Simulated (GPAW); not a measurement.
# Calculated records

```
STM contrast on Hf2CO2 MXene monolayer
1.0
     3.26022    0.00000    0.00000
    -1.63011    2.82343    0.00000
     0.00000    0.00000   18.65180
O Hf C
2 2 1
Direct
  0.33333 0.66667 0.37530
  0.66667 0.33333 0.62470
  0.66667 0.33333 0.42593
  0.33333 0.66667 0.57407
  0.00000 0.00000 0.50000
# method: GPAW, PAW setups; slab in vacuum (and 1 further level or step)
# program: GPAW 26.7.0
# settings of one run: mode pw, cutoff 500 eV, PBE, k mesh (12, 12), fermi-dirac smearing, smearing width 0.05 eV, nbands 160, dipole on, probe 4.8 Å, height 3 Å, vac 7 Å, STM (-2, -1, 1.5) V
# cost: 3 runs, 18 min in all on 1 thread of Arm Neoverse V1, shared host (the runs of this entry)
# notes: The levels nearest the Fermi level on the mesh lie 0.969 eV apart, so the slab is gapped there: the smearing puts the Fermi level inside the gap, and from either face the ionisation energy is the work function plus 0.46 eV. Both are Kohn-Sham levels on the mesh, and semilocal gaps are too small, so the affinity tends to come out too large and the ionisation energy too small. The images are of Tersoff-Hamann type: an s-wave tip, no tip-sample forces, heights closer than in a microscope. The layer’s cell and atoms come from the relaxation; spin-orbit coupling and temperature are left out.
# work function, upper and lower face (Fermi level placed in the gap by the smearing): 4.955 and 4.968 eV
# ionisation energy from the upper face (highest filled level on the mesh): 5.42 eV
# electron affinity from the upper face (lowest empty Kohn-Sham level on the mesh): 4.45 eV
# dipole along the normal: 5.2e-4 e Å
# corrugation at -2 V: 0.307 Å as printed, 0.23 Å or less without short-wave noise
# corrugation at 1.5 V: 0.205 Å as printed, 0.16 Å or less without short-wave noise
```

[Logs are printed without paths, hosts, clocks, repeated set-up lines and the standing remarks that a program may print on its own settings, such as how far it seeks lower states.]

[Hosts, paths, dates, database ids (printed as entryN), source tags and the programs' standing remarks are cut or masked in the printed files.]
